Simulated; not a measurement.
# Calculated records

```json
{"subject": "BiSb (model cell, started as layered BN type): from the cell to its phonons", "lattice_ang": [[5.3021, -0.0, -0.0], [-2.651, 4.5918, -0.0], [-0.0, -0.0, 6.3871]], "atoms": [["Bi", 0.3333, 0.6667, 0.25], ["Bi", 0.6667, 0.3333, 0.75], ["Sb", 0.6667, 0.3333, 0.25], ["Sb", 0.3333, 0.6667, 0.75]], "method": "DFT PBEsol, scalar-relativistic, plane waves, PAW", "program": "unnamed code", "settings_of_one_run": "cutoff 420 eV, 10×10×6 k-mesh, 2×2×1 q-mesh, Methfessel-Paxton occupations, smearing width 0.15 eV", "cost": "5 runs, 3 min in all on 4 threads of Intel Xeon 6975P-C (Granite Rapids), shared host (the runs of this entry)", "notes": "The structure was built from a prototype and need not be the compound’s stable phase. The program’s warnings: eigensolver not converged and vibrations at or below zero. The q mesh is too sparse to interpolate, so only the solved wavevectors are given. With no gap, or one that is small against the smearing, the frequencies hang on the k mesh and the smearing, most of all near Kohn anomalies. Spin-orbit coupling is left out, which can matter for the heavy elements here. A phonon run warned that its eigensolver left some bands unconverged in a pass. The starting cell was built on a prototype and not taken from a measurement, so the phase need not exist. These are harmonic frequencies at zero temperature: anharmonic shifts, linewidths and thermal expansion are left out.", "results": {"space_group_after_relaxation_within_0p01_a": "P6_3/mmc", "volume_per_atom": "38.9 Å³", "electronic_character": "no gap on this mesh", "highest_optical_mode_at_the_zone_centre_no_lo_to_term": "119 cm⁻¹", "lowest_optical_zone_centre_mode": "-81.1 cm⁻¹", "lowest_mode_on_the_q_mesh_acoustic_modes_at_gamma_apart": "-81.1 cm⁻¹", "imaginary_modes_on_the_2x2x1_q_mesh": "yes"}}
```

[Logs are printed without paths, hosts, clocks, repeated set-up lines and the standing remarks that a program may print on its own settings, such as how far it seeks lower states.]

[Hosts, paths, dates, database ids (printed as entryN), source tags and the programs' standing remarks are cut or masked in the printed files.]
